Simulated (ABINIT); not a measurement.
# SiTe2 (Fm-3m): phonons by linear response, part 2 of 3

How does SiTe2 (Fm-3m) vibrate, and is this structure a minimum?

ABINIT 10.8.3; DFT LDA, scalar-relativistic, plane waves, HGH norm-conserving pseudopotentials.

So far. Step 5 (Relaxing the cell and atoms): The volume changes by +0.1 % in this run and stands +32.2 % from the first cell. The relaxed cell has a = 6.814 Å (conventional setting).

The structure was built from a prototype and need not be the compound's stable phase.

## 7. Linear response at Γ

At q = 0 one unit cell holds all displacements. The response is solved for single atoms along the cell's directions, and symmetry skips those that follow from others. The crystal is treated as a metal, which screens a static field, so no field response is asked.

File dfpt_gamma.abi:

```

# common to the responses
getwfk_filepath "gso_WFK"
kptopt 2
nqpt 1
qpt 0.0 0.0 0.0
asr 0
chneut 0

# displacements
rfphon 1
rfatpol 1 3
rfdir 1 1 1
tolvrs 1.0d-10
prtwf 0

# basis, mesh and filling
ecut 20.0
ixc 7
ngkpt 6 6 6
nshiftk 1
shiftk 0.0 0.0 0.0
istwfk *1
occopt 6
tsmear 0.01
nband 14
nstep 100
diemac 1000000.0
prtebands 0
prtgsr 0
useylm 1

# cell and atoms
acell 3*1.0 Angstrom
rprim 
    0.0 3.406832057 3.406832057
    3.406832057 0.0 3.406832057
    3.406832057 3.406832057 0.0
ntypat 2
znucl 14 52
natom 3
typat 1 2 2
xred 
    0.0 0.0 0.0
    0.25 0.25 0.25
    0.75 0.75 0.75
pp_dirpath "./pseudo"
pseudos "Si.hgh, Te.hgh"
```

Command:

```console
> OMP_NUM_THREADS=1 mpirun -n 2 abinit dfpt_gamma.abi > dfpt_gamma.log
```

Numbers of over 12 decimals in the logs are rounded to 6 here.

dfpt_gamma.abo, the main output file:

```text
[banners, grids, parts of the stress and lines that vanish by symmetry left out]
- input  file    -> dfpt_gamma.abi
- output file    -> dfpt_gamma.abo
- root for input  files -> dfpt_gammai
- root for output files -> dfpt_gammao

 Symmetries : space group Fm -3 m (#225); Bravais cF (face-center cubic)
================================================================================
 Values of the parameters that define the memory need of the present run (RF).
     intxc =       0      iscf =       7    lmnmax =      14     lnmax =       6
     mgfft =      40  mpssoang =       3    mqgrid =    3001     natom =       3
  nloc_mem =       1    nspden =       1   nspinor =       1    nsppol =       1
      nsym =      48    n1xccc =       0    ntypat =       2    occopt =       6
   xclevel =       1
-    mband =          14        mffmem =           1         mkmem =          56
-   mkqmem =          56        mk1mem =          56           mpw =        2301
      nfft =       64000          nkpt =         112
- my_mband =          14
================================================================================
================================================================================

--------------------------------------------------------------------------------
------------- Echo of variables that govern the present computation ------------
--------------------------------------------------------------------------------
-
- outvars: echo of selected default values
-   iomode0 =  0 , fftalg0 =312 , wfoptalg0 =  0
-
- outvars: echo of global parameters not present in the input file
-  max_nthreads =    1
-
 -outvars: echo values of preprocessed input variables
 [... echo left out ...]
================================================================================

 chkinp: Checking input parameters for consistency.

[...]
== DATASET  1 ==================================================================
-   mpi_nproc: 2, omp_nthreads: 1 (-1 if OMP is not activated)

--- !DatasetInfo
iteration_state: {dtset: 1, }
dimensions: {natom: 3, nkpt: 112, mband: 14, nsppol: 1, nspinor: 1, nspden: 1, mpw: 2301, }
cutoff_energies: {ecut:  20.0, pawecutdg:  -1.0, }
electrons: {nelect:   1.60000000E+01, charge:   0.00000000E+00, occopt:   6.00000000E+00, tsmear:   1.00000000E-02, }
meta: {optdriver: 1, rfphon: 1, }
...

 mkfilename: getwfk from: gso_WFK

 Exchange-correlation functional for the present dataset will be:
  LDA: Perdew-Wang 92 LSD fit to Ceperley-Alder data - ixc=7
 Citation for XC functional:
  J.P.Perdew and Y.Wang, PRB 45, 13244 (1992)

 Real(R)+Recip(G) space primitive vectors, cartesian coordinates (Bohr,Bohr^-1):
 R(1)=  0.0000000  6.4379795  6.4379795  G(1)= -0.0776641  0.0776641  0.0776641
 R(2)=  6.4379795  0.0000000  6.4379795  G(2)=  0.0776641 -0.0776641  0.0776641
 R(3)=  6.4379795  6.4379795  0.0000000  G(3)=  0.0776641  0.0776641 -0.0776641
 Unit cell volume ucvol=  5.3367735E+02 bohr^3
 Angles (23,13,12)=  6.00000000E+01  6.00000000E+01  6.00000000E+01 degrees
 setup1 : take into account q-point for computing boxcut.

 getcut: wavevector=  0.0000  0.0000  0.0000  ngfft=  40  40  40
         ecut(hartree)=     20.000   => boxcut(ratio)=   2.18230

--- Pseudopotential description ------------------------------------------------
- pspini: atom type   1  psp file is ./pseudo/Si.hgh

- pspini: atom type   2  psp file is ./pseudo/Te.hgh

   1.21863464E+03                                ecore*ucvol(ha*bohr**3)
--------------------------------------------------------------------------------

 ==>  initialize data related to q vector <==

 The list of irreducible perturbations for this q vector is:
    1)    idir= 1    ipert=   1
    2)    idir= 1    ipert=   2

[...]
The perturbation idir=   2  ipert=   1 is
 symmetric of a previously calculated perturbation.
 So, its SCF calculation is not needed.

 The perturbation idir=   3  ipert=   1 is
 symmetric of a previously calculated perturbation.
 So, its SCF calculation is not needed.

 The perturbation idir=   2  ipert=   2 is
 symmetric of a previously calculated perturbation.
 So, its SCF calculation is not needed.

 The perturbation idir=   3  ipert=   2 is
 symmetric of a previously calculated perturbation.
 So, its SCF calculation is not needed.

 The perturbation idir=   1  ipert=   3 is
 symmetric of a previously calculated perturbation.
 So, its SCF calculation is not needed.

 The perturbation idir=   2  ipert=   3 is
 symmetric of a previously calculated perturbation.
 So, its SCF calculation is not needed.

 The perturbation idir=   3  ipert=   3 is
 symmetric of a previously calculated perturbation.
 So, its SCF calculation is not needed.

--------------------------------------------------------------------------------
 Perturbation wavevector (in red.coord.)   0.000000  0.000000  0.000000
 Perturbation : displacement of atom   1   along direction   1
 Found     4 symmetries that leave the perturbation invariant.

[...]
dfpt_looppert : total number of electrons, from k and k+q
  fully or partially occupied states are    1.600000E+01 and    1.600000E+01.
 Initialisation of the first-order wave-functions :
  ireadwf=   0

--- !BeginCycle
iteration_state: {dtset: 1, }
solver: {iscf: 7, nstep: 100, nline: 4, wfoptalg: 0, }
tolerances: {tolvrs: 1.00E-10, }
...

     iter   2DEtotal(Ha)        deltaE(Ha) residm    vres2
-ETOT  1   45.954056868956     -7.607E+01 1.971E+00 1.240E+05
 ETOT  2   1.151438     -4.480E+01 1.718E-01 5.350E+02
 ETOT  3  0.887603     -2.638E-01 2.599E-03 7.732E+01
 ETOT  4  0.870533     -1.707E-02 4.005E-05 9.807E-01
 ETOT  5  0.870359     -1.738E-04 7.691E-07 8.462E-03
[...]
At SCF step   10       vres2   =  7.25E-12 < tolvrs=  1.00E-10 =>converged.
[...]
Mean square residual over all n,k,spin=   34.358E-18; max=  28.966E-17

 Thirteen components of 2nd-order total energy (hartree) are
 1,2,3: 0th-order hamiltonian combined with 1st-order wavefunctions
     kin0=   1.42945902E+02 eigvalue=   2.01371272E+00  local=  -1.35136723E+02
 4,5,6: 1st-order hamiltonian combined with 1st and 0th-order wfs
 loc psp =   8.25314655E+01  Hartree=   2.77995872E+01     xc=  -1.18751665E+01
 note that "loc psp" includes a xc core correction that could be resolved
 7,8,9: eventually, occupation + non-local contributions
    edocc=   9.39327635E+00     enl0=   8.60120613E+01   enl1=  -3.24836764E+02
 1-9 gives the relaxation energy (to be shifted if some occ is /=2.0)
   erelax=  -1.21152649E+02
 10,11,12 Non-relaxation  contributions : frozen-wavefunctions and Ewald
 fr.local=  -6.54150848E+01 fr.nonlo=   1.56207497E+02  Ewald=   3.12305947E+01
 13,14 Frozen wf xc core corrections (1) and (2)
 frxc 1  =   0.00000000E+00  frxc 2 =   0.00000000E+00
 Resulting in :
 2DEtotal=    0.8703576500E+00 Ha. Also 2DEtotal=    0.236836381866E+02 eV
    (2DErelax=   -1.2115264927E+02 Ha. 2DEnonrelax=    1.2202300692E+02 Ha)
    (  non-var. 2DEtotal :    8.7035760249E-01 Ha)

[...]
Perturbation wavevector (in red.coord.)   0.000000  0.000000  0.000000
 Perturbation : displacement of atom   2   along direction   1
 Found     2 symmetries that leave the perturbation invariant.

--------------------------------------------------------------------------------

--------------------------------------------------------------------------------

 dfpt_looppert : total number of electrons, from k and k+q
  fully or partially occupied states are    1.600000E+01 and    1.600000E+01.
 Initialisation of the first-order wave-functions :
  ireadwf=   0

--- !BeginCycle
iteration_state: {dtset: 1, }
solver: {iscf: 7, nstep: 100, nline: 4, wfoptalg: 0, }
tolerances: {tolvrs: 1.00E-10, }
...

     iter   2DEtotal(Ha)        deltaE(Ha) residm    vres2
-ETOT  1   83.015446439356     -2.141E+02 1.373E+00 2.448E+05
[...]
ETOT 10   2.259482     -1.552E-11 2.910E-14 3.463E-10
 ETOT 11   2.259482      9.095E-13 8.636E-16 4.612E-12

 At SCF step   11       vres2   =  4.61E-12 < tolvrs=  1.00E-10 =>converged.
[...]
Mean square residual over all n,k,spin=   12.961E-18; max=  86.356E-17

 Thirteen components of 2nd-order total energy (hartree) are
 1,2,3: 0th-order hamiltonian combined with 1st-order wavefunctions
     kin0=   2.45594533E+02 eigvalue=   7.17673619E+00  local=  -5.47294164E+01
 4,5,6: 1st-order hamiltonian combined with 1st and 0th-order wfs
 loc psp =  -3.49424005E+02  Hartree=   6.11352281E+01     xc=  -2.68168602E+01
 note that "loc psp" includes a xc core correction that could be resolved
 7,8,9: eventually, occupation + non-local contributions
    edocc=   1.80950975E+01     enl0=   4.44022898E+01   enl1=  -2.40291211E+02
 1-9 gives the relaxation energy (to be shifted if some occ is /=2.0)
   erelax=  -2.94857608E+02
 10,11,12 Non-relaxation  contributions : frozen-wavefunctions and Ewald
 fr.local=   1.38479522E+02 fr.nonlo=   1.19599324E+02  Ewald=   3.90382434E+01
 13,14 Frozen wf xc core corrections (1) and (2)
 frxc 1  =   0.00000000E+00  frxc 2 =   0.00000000E+00
 Resulting in :
 2DEtotal=    0.2259481997E+01 Ha. Also 2DEtotal=    0.614836373365E+02 eV
    (2DErelax=   -2.9485760786E+02 Ha. 2DEnonrelax=    2.9711708986E+02 Ha)
    (  non-var. 2DEtotal :    2.2594818665E+00 Ha)

[...]
---- first-order wavefunction calculations are completed ----

 ==> Compute Derivative Database <==

 [... matrices left out ...]
  Phonon wavevector (reduced coordinates) :  0.00000  0.00000  0.00000
 Phonon energies in Hartree :
   1.757050E-06  1.757051E-06  1.757053E-06  4.602114E-04  4.602114E-04
   4.602114E-04  4.771286E-04  4.771286E-04  4.771286E-04
 Phonon frequencies in cm-1    :
-  3.856280E-01  3.856281E-01  3.856286E-01  1.010047E+02  1.010047E+02
-  1.010047E+02  1.047176E+02  1.047176E+02  1.047176E+02

== END DATASET(S) ==============================================================
================================================================================

 -outvars: echo values of variables after computation
            acell      1.8897261259E+00  1.8897261259E+00  1.8897261259E+00 Bohr
           etotal      2.2594819970E+00
            fcart      0.0000000000E+00  0.0000000000E+00  0.0000000000E+00
           strten      0.0000000000E+00  0.0000000000E+00  0.0000000000E+00
================================================================================
```

Elapsed: 87 s, on 2 MPI ranks of Intel Xeon at 2.70GHz, shared host.

Read from the output:

| Item | Value |
| --- | --- |
| largest acoustic frequency at the zone centre before the sum rule | 0.39 cm⁻¹ |
| highest optical zone-centre mode (no LO-TO term) | 104.7 cm⁻¹ |
| lowest optical zone-centre mode | 101 cm⁻¹ |

The acoustic modes at Γ come out as far as 0.4 cm⁻¹ from zero, where they should vanish, a small numerical error.

## 8. Modes with the sum rule

anaddb reads the merged derivatives and imposes the acoustic sum rule.

File anaddb.abi:

```
ddb_filepath "gamma_DDB"
output_file "anaddb.abo"
outdata_prefix "anaddb"
asr 1
chneut 1
enunit 2
eivec 1
nph1l 1
qph1l 0.0 0.0 0.0 1.0
```

File mrgddb.in:

```
gamma_DDB
merged
2
dfpt_gammao_DDB
gso_DDB
```

Command:

```console
> mrgddb < mrgddb.in > mrgddb.log
> OMP_NUM_THREADS=1 anaddb anaddb.abi > anaddb.log
```

anaddb.abo, the main output file:

```text
-outvars_anaddb: echo values of input variables ----------------------

 Miscellaneous information :
      enunit         2
       eivec         1
         asr         1
 First list of wavevector (reduced coord.) :
       nph1l         1
       qph1l
                     0.00000000E+00  0.00000000E+00  0.00000000E+00    1.000E+00

================================================================================

 read the DDB information and perform some checks

  ==== Info on the Cryst% object ====
 Real(R)+Recip(G) space primitive vectors, cartesian coordinates (Bohr,Bohr^-1):
 R(1)=  0.0000000  6.4379795  6.4379795  G(1)= -0.0776641  0.0776641  0.0776641
 R(2)=  6.4379795  0.0000000  6.4379795  G(2)=  0.0776641 -0.0776641  0.0776641
 R(3)=  6.4379795  6.4379795  0.0000000  G(3)=  0.0776641  0.0776641 -0.0776641
 Unit cell volume ucvol=  5.3367735E+02 bohr^3
 Angles (23,13,12)=  6.00000000E+01  6.00000000E+01  6.00000000E+01 degrees
 Time-reversal symmetry is present
 Reduced atomic positions [iatom, xred, symbol]:
    1)    0.0000000  0.0000000  0.0000000  Si
    2)    0.2500000  0.2500000  0.2500000  Te
    3)    0.7500000  0.7500000  0.7500000  Te

 DDB file with 3 blocks has been read.

================================================================================

 Treat the first list of vectors

  Phonon wavevector (reduced coordinates) :  0.00000  0.00000  0.00000
 Phonon energies in Hartree :
   0.000000E+00  0.000000E+00  0.000000E+00  4.602077E-04  4.602077E-04
   4.602077E-04  4.771283E-04  4.771283E-04  4.771283E-04
 Phonon energies in meV     :
-  0.000000E+00  0.000000E+00  0.000000E+00  1.252289E+01  1.252289E+01
-  1.252289E+01  1.298332E+01  1.298332E+01  1.298332E+01
 Phonon frequencies in cm-1    :
-  0.000000E+00  0.000000E+00  0.000000E+00  1.010039E+02  1.010039E+02
-  1.010039E+02  1.047176E+02  1.047176E+02  1.047176E+02
 Phonon frequencies in Thz     :
-  0.000000E+00  0.000000E+00  0.000000E+00  3.028021E+00  3.028021E+00
-  3.028021E+00  3.139353E+00  3.139353E+00  3.139353E+00
 Phonon energies in Kelvin  :
-  0.000000E+00  0.000000E+00  0.000000E+00  1.453221E+02  1.453221E+02
-  1.453221E+02  1.506652E+02  1.506652E+02  1.506652E+02

 Eigendisplacements
 (will be given, for each mode : in cartesian coordinates
   for each atom the real part of the displacement vector,
   then the imaginary part of the displacement vector - absolute values smaller than 1.0d-7 are set to zero)
  Mode number    1   Energy    0.000000E+00
 Attention : low frequency mode.
   (Could be unstable or acoustic mode)
-  1  0.00000000E+00  0.00000000E+00  1.39158371E-03
-     0.00000000E+00  0.00000000E+00  0.00000000E+00
-  2  0.00000000E+00  0.00000000E+00  1.39157816E-03
-     0.00000000E+00  0.00000000E+00  0.00000000E+00
-  3  0.00000000E+00  0.00000000E+00  1.39157816E-03
-     0.00000000E+00  0.00000000E+00  0.00000000E+00
  Mode number    2   Energy    0.000000E+00
 Attention : low frequency mode.
   (Could be unstable or acoustic mode)
-  1  0.00000000E+00 -1.39158371E-03  0.00000000E+00
-     0.00000000E+00  0.00000000E+00  0.00000000E+00
-  2  0.00000000E+00 -1.39157816E-03  0.00000000E+00
-     0.00000000E+00  0.00000000E+00  0.00000000E+00
-  3  0.00000000E+00 -1.39157816E-03  0.00000000E+00
-     0.00000000E+00  0.00000000E+00  0.00000000E+00
  Mode number    3   Energy    0.000000E+00
 Attention : low frequency mode.
   (Could be unstable or acoustic mode)
-  1  1.39158371E-03  0.00000000E+00  0.00000000E+00
-     0.00000000E+00  0.00000000E+00  0.00000000E+00
-  2  1.39157816E-03  0.00000000E+00  0.00000000E+00
-     0.00000000E+00  0.00000000E+00  0.00000000E+00
-  3  1.39157816E-03  0.00000000E+00  0.00000000E+00
-     0.00000000E+00  0.00000000E+00  0.00000000E+00
  Mode number    4   Energy    4.602077E-04
-  1  0.00000000E+00  0.00000000E+00  0.00000000E+00
-     0.00000000E+00  0.00000000E+00  0.00000000E+00
-  2  0.00000000E+00  0.00000000E+00 -1.46615408E-03
-     0.00000000E+00  0.00000000E+00  0.00000000E+00
-  3  0.00000000E+00  0.00000000E+00  1.46615408E-03
-     0.00000000E+00  0.00000000E+00  0.00000000E+00
  Mode number    5   Energy    4.602077E-04
-  1  0.00000000E+00  0.00000000E+00  0.00000000E+00
-     0.00000000E+00  0.00000000E+00  0.00000000E+00
-  2  0.00000000E+00  1.46615408E-03  0.00000000E+00
-     0.00000000E+00  0.00000000E+00  0.00000000E+00
-  3  0.00000000E+00 -1.46615408E-03  0.00000000E+00
-     0.00000000E+00  0.00000000E+00  0.00000000E+00
  Mode number    6   Energy    4.602077E-04
-  1  0.00000000E+00  0.00000000E+00  0.00000000E+00
-     0.00000000E+00  0.00000000E+00  0.00000000E+00
-  2  1.46615408E-03  0.00000000E+00  0.00000000E+00
-     0.00000000E+00  0.00000000E+00  0.00000000E+00
-  3 -1.46615408E-03  0.00000000E+00  0.00000000E+00
-     0.00000000E+00  0.00000000E+00  0.00000000E+00
  Mode number    7   Energy    4.771283E-04
-  1  0.00000000E+00  0.00000000E+00 -4.19475750E-03
-     0.00000000E+00  0.00000000E+00  0.00000000E+00
-  2  0.00000000E+00  0.00000000E+00  4.61647068E-04
-     0.00000000E+00  0.00000000E+00  0.00000000E+00
-  3  0.00000000E+00  0.00000000E+00  4.61647068E-04
-     0.00000000E+00  0.00000000E+00  0.00000000E+00
  Mode number    8   Energy    4.771283E-04
-  1  0.00000000E+00  4.19475750E-03  0.00000000E+00
-     0.00000000E+00  0.00000000E+00  0.00000000E+00
-  2  0.00000000E+00 -4.61647068E-04  0.00000000E+00
-     0.00000000E+00  0.00000000E+00  0.00000000E+00
-  3  0.00000000E+00 -4.61647068E-04  0.00000000E+00
-     0.00000000E+00  0.00000000E+00  0.00000000E+00
  Mode number    9   Energy    4.771283E-04
-  1  4.19475750E-03  0.00000000E+00  0.00000000E+00
-     0.00000000E+00  0.00000000E+00  0.00000000E+00
-  2 -4.61647068E-04  0.00000000E+00  0.00000000E+00
-     0.00000000E+00  0.00000000E+00  0.00000000E+00
-  3 -4.61647068E-04  0.00000000E+00  0.00000000E+00
-     0.00000000E+00  0.00000000E+00  0.00000000E+00

 Analysis of degeneracies and characters (maximum tolerance=1.00E-06 a.u.)
 For each vibration mode, or group of modes if degenerate,
 the characters are given for each symmetry operation (see the list in the log file).
 Symmetry characters of vibration mode #   1
       degenerate with vibration modes #   2 to    3
  3.0 -3.0 -1.0  1.0 -1.0  1.0 -1.0  1.0  1.0 -1.0 -1.0  1.0  1.0 -1.0 -1.0  1.0
  0.0 -0.0  0.0 -0.0 -0.0  0.0  0.0 -0.0  1.0 -1.0 -1.0  1.0 -1.0  1.0  1.0 -1.0
 -0.0  0.0 -0.0  0.0  0.0 -0.0  0.0 -0.0  1.0 -1.0  1.0 -1.0 -1.0  1.0 -1.0  1.0
 Symmetry characters of vibration mode #   4
       degenerate with vibration modes #   5 to    6
  3.0  3.0 -1.0 -1.0 -1.0 -1.0 -1.0 -1.0  1.0  1.0 -1.0 -1.0  1.0  1.0 -1.0 -1.0
  0.0  0.0 -0.0 -0.0 -0.0 -0.0  0.0  0.0  1.0  1.0 -1.0 -1.0 -1.0 -1.0  1.0  1.0
 -0.0 -0.0 -0.0 -0.0  0.0  0.0 -0.0 -0.0  1.0  1.0  1.0  1.0 -1.0 -1.0 -1.0 -1.0
 Symmetry characters of vibration mode #   7
       degenerate with vibration modes #   8 to    9
  3.0 -3.0 -1.0  1.0 -1.0  1.0 -1.0  1.0  1.0 -1.0 -1.0  1.0  1.0 -1.0 -1.0  1.0
 -0.0  0.0  0.0 -0.0 -0.0  0.0  0.0 -0.0  1.0 -1.0 -1.0  1.0 -1.0  1.0  1.0 -1.0
 -0.0  0.0 -0.0  0.0 -0.0  0.0  0.0 -0.0  1.0 -1.0  1.0 -1.0 -1.0  1.0 -1.0  1.0
-
```

It took 0.7 s on 1 thread.

No LO-TO term; unit eigenvectors of the mass-weighted matrix, from anaddb's displacements. The modes at Γ (shares of kinetic energy by element, %):

| mode | frequency (cm⁻¹) | symmetry | Si % | Te % |
| --- | --- | --- | --- | --- |
| 1 | 0.0 | acoustic | 10 | 90 |
| 2 | 0.0 | acoustic | 10 | 90 |
| 3 | 0.0 | acoustic | 10 | 90 |
| 4 | 101.0 | T2g | 0 | 100 |
| 5 | 101.0 | T2g | 0 | 100 |
| 6 | 101.0 | T2g | 0 | 100 |
| 7 | 104.7 | T1u | 90 | 10 |
| 8 | 104.7 | T1u | 90 | 10 |
| 9 | 104.7 | T1u | 90 | 10 |

Displacements in mode 5 (101.0 cm⁻¹), the largest set to 1:
```
Si1  0.00  0.00  0.00
Te2  0.00  1.00  0.00
Te3  0.00 -1.00  0.00
```

Displacements in mode 8 (104.7 cm⁻¹), the largest set to 1:
```
Si1  0.00  1.00  0.00
Te2  0.00 -0.11  0.00
Te3  0.00 -0.11  0.00
```

The rule moves no optical mode by more than 0.1 cm⁻¹.

[end of part 2 of 3]

[Host names and launcher messages were left out of these logs when they were recorded.]

[Logs are printed without paths, hosts, clocks, repeated set-up lines and the standing remarks that a program may print on its own settings, such as how far it seeks lower states.]

[Hosts, paths, dates, database ids (printed as entryN), source tags and the programs' standing remarks are cut or masked in the printed files.]
